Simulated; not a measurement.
# SnTe (puckered): the gap up the ladder of methods

Wanted: a ladder of band gaps for SnTe (puckered), from density functionals to G0W0.

Program: an electronic-structure code. Level of theory: density functionals, hybrids and G0W0, plane waves, PAW. Results are calculated unless marked as measured.

This is a report of a sequence of runs, with most program output left out.

In doubt: masses and optical values from hybrid runs of this build are listed as unsure, which bears on the screening that GW takes from such a start.

**1. The structure**

The cell holds 8 atoms: 4 Sn and 4 Te. Its edges and angles: a = 4.700 Å, b = 4.545 Å, c = 41.600 Å, α = 90.0°, β = 90.0°, γ = 90.0°. Regions: layer 1, 4 atoms (2 Sn and 2 Te); layer 2, 4 atoms (2 Sn and 2 Te). Vacuum lies along c.

The structure was relaxed with PBE-D3(BJ). In the band run's own cell and settings the largest force is 0.06 eV/Å. The runs that relaxed it are not among those shown. Spin-orbit coupling is left out unless a step names it. The Coulomb interaction is cut off across the vacuum.

The logs state that the PAW files were generated under PBE.

**2. PBE on the 4×4×1 mesh**

Levels along a band path and on the mesh show where this functional puts the band edges.

This step: DFT, PBE, plane waves, PAW; PAW set soft_1.

input.yaml

```yaml
crystal:
  lattice:
    - [4.6996032096, 0.0, 0.0]
    - [0.0, 4.544719793, 0.0]
    - [0.0, 0.0, 41.6]
  atoms:
    - { symbol: Sn, position: [0.0794067284, 0.25, 0.3905027063] }
    - { symbol: Sn, position: [0.5813456068, 0.75, 0.4603945484] }
    - { symbol: Te, position: [0.5175061868, 0.75, 0.3897058826] }
    - { symbol: Te, position: [0.0158126123, 0.25, 0.4604911314] }
    - { symbol: Sn, position: [0.9205932716, 0.75, 0.6094972937] }
    - { symbol: Sn, position: [0.4186543932, 0.25, 0.5396054516] }
    - { symbol: Te, position: [0.4824938132, 0.25, 0.6102941174] }
    - { symbol: Te, position: [0.9841873877, 0.75, 0.5395088686] }
  periodic: [true, true, false]
kpoints:
  mp_grid: { grid: [4, 4, 1] }
  band_path:
    path: [[0, 0, 0], [0.5, 0, 0], [0.5, 0.5, 0], [0, 0.5, 0], [0, 0, 0]]
    npoints: 10
hamiltonian:
  xc: pbe
  pseudopotentials: { kind: paw, paw: { folder: soft_1 } }
scf:
  occupations: { method: fermi_dirac, width: 0.02 }
  n_extra_bands: 6
output:
  eigenvalues: true
  forces: true
  stress: true
  write_density: true
  write_potential: true
  elf: true
  volumetric_format: npy
```

Run with:

```console
dft run input.yaml --threads 3 --pin off --max-ram 92160MiB --backend cuda --events-out ev --progress --plain --runs-dir out --devices 1 --max-vram 13GiB
```

Run time: 15 s. Hardware: 1 × NVIDIA H100 80GB HBM3 (shared by 6 runs) with 3 threads of AMD EPYC 7R13 (Zen 3), shared host; peak memory 1.4 GiB.

This step gave:

```yaml
filled_bands: 60
gap: 0.6995 eV
valence_top_at: k = (0.400, 0.000, 0.000)
conduction_bottom_at: k = (0.400, 0.000, 0.000)
least_direct_gap: 0.6995 eV
cell_height: 41.6 Å
thickness_between_outer_atoms: 9.176 Å
ionisation_potential_top_face: 4.211 eV
electron_affinity_top_face: 3.512 eV
```

Over mesh and path the gap is 0.699 eV, direct, at k = (0.400, 0.000, 0.000). On the 4×4×1 mesh alone the same run gives 1.252 eV, so that mesh misses an edge of PBE: 1.252 − 0.699 = +0.553 eV.

**3. PBE+SOC on the 4×4×1 mesh**

This run has two-component orbitals with spin-orbit coupling.

This step: DFT, PBE with spin-orbit coupling, plane waves, PAW; PAW set soft_1.

Changes to input.yaml since step 2:

```diff
@@ -18,10 +18,18 @@
   band_path:
-    path: [[0, 0, 0], [0.5, 0, 0], [0.5, 0.5, 0], [0, 0.5, 0], [0, 0, 0]]
-    npoints: 10
+    path:
+      - [0.0, 0.0, 0.0]
+      - [0.5, 0.0, 0.0]
+      - [0.5, 0.5, 0.0]
+      - [0.0, 0.5, 0.0]
+      - [0.4, 0.0, 0.0]
+    npoints: 1
 hamiltonian:
   xc: pbe
-  pseudopotentials: { kind: paw, paw: { folder: soft_1 } }
+  pseudopotentials: { kind: paw_fr, paw: { folder: soft_1 } }
 scf:
   occupations: { method: fermi_dirac, width: 0.02 }
-  n_extra_bands: 6
+  n_extra_bands: 12
+magnetization:
+  noncollinear: true
+  spin_orbit: true
 output:
```

Wall time 14 s (1 × NVIDIA H100 80GB HBM3 (shared by 6 runs) with 3 threads); peak memory 2.2 GiB.

This step gave:

| Property | Result |
| --- | --- |
| gap | 0.6070 eV |
| valence top at | k = (0.400, 0.000, 0.000) |
| conduction bottom at | k = (0.400, 0.000, 0.000) |
| least direct gap | 0.6070 eV |
| cell height | 41.6 Å |
| thickness between outer atoms | 9.176 Å |
| ionisation potential (top face) | 4.169 eV |
| electron affinity (top face) | 3.562 eV |

Over mesh and listed points the gap is 0.607 eV, direct, at k = (0.400, 0.000, 0.000). On the 4×4×1 mesh alone the same run gives 1.167 eV, so that mesh misses an edge of PBE+SOC: 1.167 − 0.607 = +0.560 eV. PBE+SOC against PBE: 0.607 − 0.699 = −0.092 eV, with the same mesh, set of files (read in its fully relativistic form for the spin-orbit run) and cutoff, and both edges at the same k points. The spin-orbit run sees mesh and listed points alone, so its gap is an upper bound: the coupling can move an edge off these points, and the change over the zone, its sign included where it is small, is not known.

**4. HSE06 on the 4×4×1 mesh**

HSE06 mixes in a quarter of exact exchange at short range.

This step: DFT, HSE06, plane waves, PAW; PAW set soft_1.

Changes to input.yaml since step 3:

```diff
@@ -26,14 +26,9 @@
 hamiltonian:
-  xc: pbe
-  pseudopotentials: { kind: paw_fr, paw: { folder: soft_1 } }
+  xc: hse06
+  pseudopotentials: { kind: paw, paw: { folder: soft_1 } }
 scf:
-  occupations: { method: fermi_dirac, width: 0.02 }
-  n_extra_bands: 12
-magnetization:
-  noncollinear: true
-  spin_orbit: true
+  occupations: { method: fixed }
+  n_extra_bands: 6
 output:
   eigenvalues: true
-  forces: true
-  stress: true
   write_density: true
```

Run time: 89 s. Hardware: 1 × NVIDIA H100 80GB HBM3 (shared by 6 runs) with 3 threads; peak memory 2.3 GiB.

Numbers from this step:

```yaml
gap: 0.9906 eV
valence_top_at: k = (0.400, 0.000, 0.000)
conduction_bottom_at: k = (0.400, 0.000, 0.000)
least_direct_gap: 0.9906 eV
ionisation_potential_top_face: 4.419 eV
electron_affinity_top_face: 3.428 eV
exact_exchange_fraction: 0.25
```

Over mesh and listed points the gap is 0.991 eV, direct, at k = (0.400, 0.000, 0.000). On the 4×4×1 mesh alone the same run gives 1.538 eV, so that mesh misses an edge of HSE06: 1.538 − 0.991 = +0.547 eV. HSE06 against PBE: 0.991 − 0.699 = +0.292 eV, with the same mesh, files and cutoff, and both edges at the same k points. The program's warnings for this run: xc potential rough in thin density.

**5. G0W0@PBE, 4×4×1 mesh, 1181 empty bands, screening to 70 eV, PAW set soft_1 files**

G0W0 replaces the xc potential by a self-energy built once from the orbitals of the start. Levels are corrected in the window of bands that the input names, at points of the mesh.

This step: G0W0 on PBE, plane waves, PAW; PAW set soft_1.

Changes to input.yaml since step 4:

```diff
@@ -17,12 +17,4 @@
   mp_grid: { grid: [4, 4, 1] }
-  band_path:
-    path:
-      - [0.0, 0.0, 0.0]
-      - [0.5, 0.0, 0.0]
-      - [0.5, 0.5, 0.0]
-      - [0.0, 0.5, 0.0]
-      - [0.4, 0.0, 0.0]
-    npoints: 1
 hamiltonian:
-  xc: hse06
+  xc: pbe
   pseudopotentials: { kind: paw, paw: { folder: soft_1 } }
@@ -30,8 +22,8 @@
   occupations: { method: fixed }
-  n_extra_bands: 6
-output:
-  eigenvalues: true
-  write_density: true
-  write_potential: true
-  elf: true
-  volumetric_format: npy
+  convergence: { dr2_threshold: 1.0e-10 }
+gw:
+  n_empty_bands: 1181
+  ecut_chi: 70.0
+  qp_bands: [v2, c2]
+  qp_kpoints: band_edges
+  screening: { model: contour_deformation }
```

Run time: 98 s. Hardware: 1 × NVIDIA H100 80GB HBM3 (shared by 6 runs) with 3 threads; peak memory 6.8 GiB; 2.7 min of CPU time.

This step gave:

```yaml
bands_summed: 1241
plane_waves_in_the_screening_matrix: 1177
g0w0_gap_over_the_corrected_points: 1.479 eV
k_of_the_valence_top: -0.5, 0, 0
k_of_the_conduction_bottom: 0.25, 0, 0
starting_gap_on_the_mesh: 1.252 eV
z_at_the_valence_top: 0.7261
z_at_the_conduction_bottom: 0.7328
least_direct_g0w0_gap_over_the_corrected_points: 1.516 eV
```

Over 6 of 9 irreducible mesh points the G0W0 gap is 1.479 eV, from k = (-0.500, 0.000, 0.000) to k = (0.250, 0.000, 0.000). The PBE gap of this run on the mesh is 1.252 eV. The two states that bound the G0W0 gap lie that far apart at the start, so the correction of the gap is 1.479 − 1.252 = +0.227 eV. The program's warnings for this run: eigensolver not converged.

**6. G0W0@HSE06, 4×4×1 mesh, 549 empty bands, screening to 42 eV, PAW set soft_1 files**

This step: G0W0 on HSE06, plane waves, PAW; PAW set soft_1.

Changes to input.yaml since step 5:

```diff
@@ -18,3 +18,3 @@
 hamiltonian:
-  xc: pbe
+  xc: hse06
   pseudopotentials: { kind: paw, paw: { folder: soft_1 } }
@@ -22,6 +22,5 @@
   occupations: { method: fixed }
-  convergence: { dr2_threshold: 1.0e-10 }
 gw:
-  n_empty_bands: 1181
-  ecut_chi: 70.0
+  n_empty_bands: 549
+  ecut_chi: 42
   qp_bands: [v2, c2]
```

Wall time 4.2 min (1 × NVIDIA H100 80GB HBM3 (shared by 6 runs) with 3 threads); peak memory 4.6 GiB; 5.4 min of CPU time.

Numbers from this step:

- bands summed: 609
- plane waves in the screening matrix: 591
- G0W0 gap over the corrected points: 1.587 eV
- k of the valence top: -0.5, 0, 0
- k of the conduction bottom: 0.25, 0, 0
- starting gap on the mesh: 1.538 eV
- Z at the valence top: 0.7580
- Z at the conduction bottom: 0.7634
- least direct G0W0 gap over the corrected points: 1.643 eV

Over 6 of 9 irreducible mesh points the G0W0 gap is 1.587 eV, from k = (-0.500, 0.000, 0.000) to k = (0.250, 0.000, 0.000). The HSE06 gap of this run on the mesh is 1.538 eV. Other states bound it: the two that bound the G0W0 gap lie 1.614 eV apart in HSE06, so state for state the correction is 1.587 − 1.614 = −0.027 eV, while gap against gap it is 1.587 − 1.538 = +0.049 eV. G0W0@HSE06 against G0W0@PBE with 1241 bands: 1.587 − 1.479 = +0.108 eV. The runs also differ in empty bands (1181 and 549) and screening cutoff (eV) (70.0 and 42), so how much of this comes from the start alone is not known.

**7. All levels together**

Each gap is the least one over the points named; times are wall times on shared hosts, not benchmarks. A G0W0 time includes the run's own self-consistent start. Runs with listed points see these and the mesh alone, so an edge that moves elsewhere is missed. Rows marked * are further runs, not shown as steps, whose inputs differ from the G0W0 step on the same start in the columns given; solver thresholds can differ too.

```csv
level,mesh,"files, cutoff","bands summed, screening",points,gap (eV),valence top,conduction bottom,least direct gap (eV),time
PBE,4×4×1,"soft_1 PAW, 420 eV",-,mesh and path,0.699,"(0.400, 0.000, 0.000)","(0.400, 0.000, 0.000)",0.699,15 s
PBE+SOC,4×4×1,"soft_1 PAW, 420 eV",-,mesh and listed points,0.607,"(0.400, 0.000, 0.000)","(0.400, 0.000, 0.000)",0.607,14 s
HSE06,4×4×1,"soft_1 PAW, 420 eV",-,mesh and listed points,0.991,"(0.400, 0.000, 0.000)","(0.400, 0.000, 0.000)",0.991,89 s
G0W0@PBE*,4×4×1,"soft_1 PAW, 420 eV","532, 38 eV",6 of 9 irreducible mesh points,1.379,"(-0.500, 0.000, 0.000)","(0.250, 0.000, 0.000)",1.487,36 s
G0W0@PBE,4×4×1,"soft_1 PAW, 420 eV","1241, 70 eV",6 of 9 irreducible mesh points,1.479,"(-0.500, 0.000, 0.000)","(0.250, 0.000, 0.000)",1.516,98 s
G0W0@HSE06,4×4×1,"soft_1 PAW, 420 eV","609, 42 eV",6 of 9 irreducible mesh points,1.587,"(-0.500, 0.000, 0.000)","(0.250, 0.000, 0.000)",1.643,4.2 min
```

**8. What came out**

```yaml
pbe_over_mesh_and_path: 0.699 eV
pbe_soc_over_mesh_and_listed_points: 0.607 eV
hse06_over_mesh_and_listed_points: 0.991 eV
g0w0_pbe_1241_bands_4x4x1_over_6_of_9_irreducible_mesh_points: 1.479 eV
g0w0_hse06_over_6_of_9_irreducible_mesh_points: 1.587 eV
known_limits: finite bands, screening cutoff and k mesh; no spin-orbit coupling in G0W0; screening cutoff under 40 eV in some runs
```

The rows run from 0.607 eV (PBE+SOC) to 1.587 eV (G0W0@HSE06). They differ in bands and screening cutoff of G0W0 and the points over which the gap was sought as well as in level, so only pairs that share these are like for like. PBE+SOC against PBE: 0.607 − 0.699 = −0.092 eV, with the same mesh, set of files (read in its fully relativistic form for the spin-orbit run) and cutoff, and both edges at the same k points. The spin-orbit run sees mesh and listed points alone, so its gap is an upper bound: the coupling can move an edge off these points, and the change over the zone, its sign included where it is small, is not known. HSE06 against PBE: 0.991 − 0.699 = +0.292 eV, with the same mesh, files and cutoff, and both edges at the same k points. G0W0@PBE (1241 bands, 4×4×1) moves the gap of its own start on the mesh by 1.479 − 1.252 = +0.227 eV, between the same two levels. Over mesh and path, PBE puts the valence top at k = (0.400, 0.000, 0.000) and conduction bottom at k = (0.400, 0.000, 0.000), where no G0W0 correction was computed. The G0W0 gap over the whole zone is therefore not known from this run; at its settings it can only be equal to or under the 1.479 eV found, and no correction is carried over from another point. For the start itself the gap is 0.699 eV over mesh and path and 1.252 eV on the mesh of the G0W0 run. G0W0@HSE06 moves the gap of its own start on the mesh by 1.587 − 1.538 = +0.049 eV, with other states at the edges (they lie 1.614 eV apart at the start). Over mesh and listed points, HSE06 puts the valence top at k = (0.400, 0.000, 0.000) and conduction bottom at k = (0.400, 0.000, 0.000), where no G0W0 correction was computed. The G0W0 gap over the whole zone is therefore not known from this run; at its settings it can only be equal to or under the 1.587 eV found, and no correction is carried over from another point. For the start itself the gap is 0.991 eV over mesh and listed points and 1.538 eV on the mesh of the G0W0 run. What spin-orbit coupling does to the G0W0 levels was not computed, so no sum with the G0W0 gap is formed. For G0W0@PBE: from 532 bands and 38 eV to 1241 bands and 70 eV the gap moves by 1.479 − 1.379 = +0.100 eV; bands and screening cutoff rise together, so their parts are not told apart. Two runs can't test a law of convergence, so the limit is not known. The other G0W0 rows are shown at one basis each (609 bands), so their distance from the limit is not known here. For G0W0@PBE (1241 bands, 4×4×1): the program's warnings for this run: eigensolver not converged. The G0W0 runs are scalar-relativistic. No pair of G0W0 runs that differ in the mesh alone is shown (4×4×1 is a supercell whose nearest images lie 18 Å apart), so the error from the mesh is not known here. G0W0 is shown with one set of atomic data (soft_1 PAW), so the error from the files is not known here. A screening cutoff under 40 eV is crude: G0W0@PBE with 532 bands at 38 eV.

[Paths, hosts, dates, memory and timing lines, banners, echoed tables and standing remarks are left out of the program output.]

[Logs are printed without paths, hosts, clocks, repeated set-up lines and the standing remarks that a program may print on its own settings, such as how far it seeks lower states.]

[Runs of the session that timed out or met a known fault of the program may be left out.]

[Cells called generated may have been cut or substituted from an entry of the Crystallography Open Database or the Materials Project.]

[Hosts, paths, dates, database ids (printed as entryN), source tags and the programs' standing remarks are cut or masked in the printed files.]
